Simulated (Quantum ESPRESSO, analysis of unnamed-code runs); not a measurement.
Entries from a set of simulations; values are calculated unless marked as measured.

## TiO2 (P4_2/mnm):H_i (+1), modes by finite differences (Quantum ESPRESSO)

The cell holds 73 atoms: 24 Ti, 48 O and 1 H. Cell: a = 9.292 Å, b = 9.292 Å, c = 8.895 Å, α = 90.0°, β = 90.0°, γ = 90.0°. It derives from TiO2. Nearest the centre at fractional (0.352, 0.648, 0.414): O30 at 0.93 Å, H73 at 1.43 Å, Ti26 at 1.73 Å, O27 at 2.01 Å, O28 at 2.04 Å, Ti61 at 2.24 Å, O24 at 2.34 Å, Ti20 at 2.49 Å. The cell carries charge +1.

```yaml
method: Quantum ESPRESSO plane-wave DFT, PBE, GBRV 1.5 PBE potentials; relaxation of all atoms of a defect supercell at fixed charge in a uniform background (and 2 further levels or steps)
program: Quantum ESPRESSO 7.5 and analysis of the unnamed code runs 0.2.0
settings_of_one_run: cutoff 612.256 eV, 296 bands, valence H: 1.0, O: 6.0, Ti: 12.0 e, potential kinds H: us, O: us, Ti: us
cost: 25 runs, 52 min in all on 8 MPI ranks of Arm Neoverse V2, shared host (the runs of this entry)
notes: The cell carries charge +1 in a uniform background. The program’s warnings: negative rho. Limits: harmonic modes at zero temperature, one cell at the zone centre, and PBE’s own bond lengths, which move frequencies by a few per cent; hydrogen in a bridge or a short hydrogen bond is strongly anharmonic, and modes on the outer displaced atoms depend on the cut.
atoms_displaced: 4
highest_modes: 3519, 995, 708, 611 cm⁻¹
highest_mode_lies_on: H73, share 0.94
```

The highest mode lies at 3519 cm⁻¹, with a share of 0.94 on H73. In the relaxed cell the nearest neighbours of H73 are O30 at 1.00 Å, O65 at 2.10 Å and O63 at 2.18 Å.

[Logs are printed without paths, hosts, clocks, repeated set-up lines and the standing remarks that a program may print on its own settings, such as how far it seeks lower states.]

[Hosts, paths, dates, database ids (printed as entryN), source tags and the programs' standing remarks are cut or masked in the printed files.]
